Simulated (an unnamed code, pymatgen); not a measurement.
**An unknown phase: cell and symmetry from its lines**

A single-phase powder gives the lines below with Co Kα (mean) X-rays, λ = 1.79026 Å. It contains Rb and Fe.

The pattern is calculated, not measured: kinematic powder X-ray diffraction, neutral independent atoms without anomalous dispersion, Lorentz-polarisation factor of an unpolarised beam without monochromator (pymatgen; isotropic B of 0.5 Å² (Rb) and 0.84 Å² (Fe)). Listed are lines of intensity 2 or more between 10° and 90°.

2θ in degrees (relative intensity): 24.221 (4.2), 34.519 (100), 49.619 (17), 61.848 (34), 72.798 (10), 83.126 (14)

**Task.** Index the lines, give the cell and say what the absences tell of the space group.

Take 1/d² = (2 sin θ/λ)² for each line. The values are whole multiples N of one number, 0.054933 Å⁻², so the metric is cubic with N = h² + k² + l².

```
2θ (°)  1/d² (Å⁻²)   N  hkl  a = d√N (Å)
24.221     0.05493   1  100       4.2666
34.519     0.10987   2  110       4.2666
49.619     0.21974   4  200       4.2666
61.848     0.32960   6  211       4.2666
72.798     0.43947   8  220       4.2666
83.126     0.54933  10  310       4.2666
```

Cell: a = 4.2666 Å; volume 77.7 Å³.

In the true structure no condition holds for general hkl: the lattice is primitive. The space group sets no further condition on zones or rows. Absences alone leave P23, Pm-3, P432, P-43m and Pm-3m; intensities must choose among them. Among the listed lines only 100 breaks h+k+l=2n, so the primitive lattice rests on few lines.

The lines alone don't give the cell's content. In the model, 1 formula unit of RbFe fills the cell, 38.8 Å³ a site, density 3.02 g/cm³.

The structure behind the pattern is RbFe in Pm-3m (no. 221):

| site | atom | x | y | z |
| --- | --- | --- | --- | --- |
| 1a | Rb | 0 | 0 | 0 |
| 1b | Fe | 1/2 | 1/2 | 1/2 |

A made-up structure: cell and coordinates come from a PBE relaxation of a made-up starting structure.

Run times and hardware (RbFe), all on 4 threads of Arm Neoverse V2, shared host:

| program | run | level | atoms | k-mesh | cutoff | wall time |
| --- | --- | --- | --- | --- | --- | --- |
| pymatgen | X-ray powder pattern | – | – | – | – | 1.3 s |
| unnamed code | cell relaxation | PBE, spin-polarised | 2 | 6×6×6 | 420 eV | 4.3 s |

[Logs are printed without paths, hosts, clocks, repeated set-up lines and the standing remarks that a program may print on its own settings, such as how far it seeks lower states.]

[A formula made up here can match a known compound.]
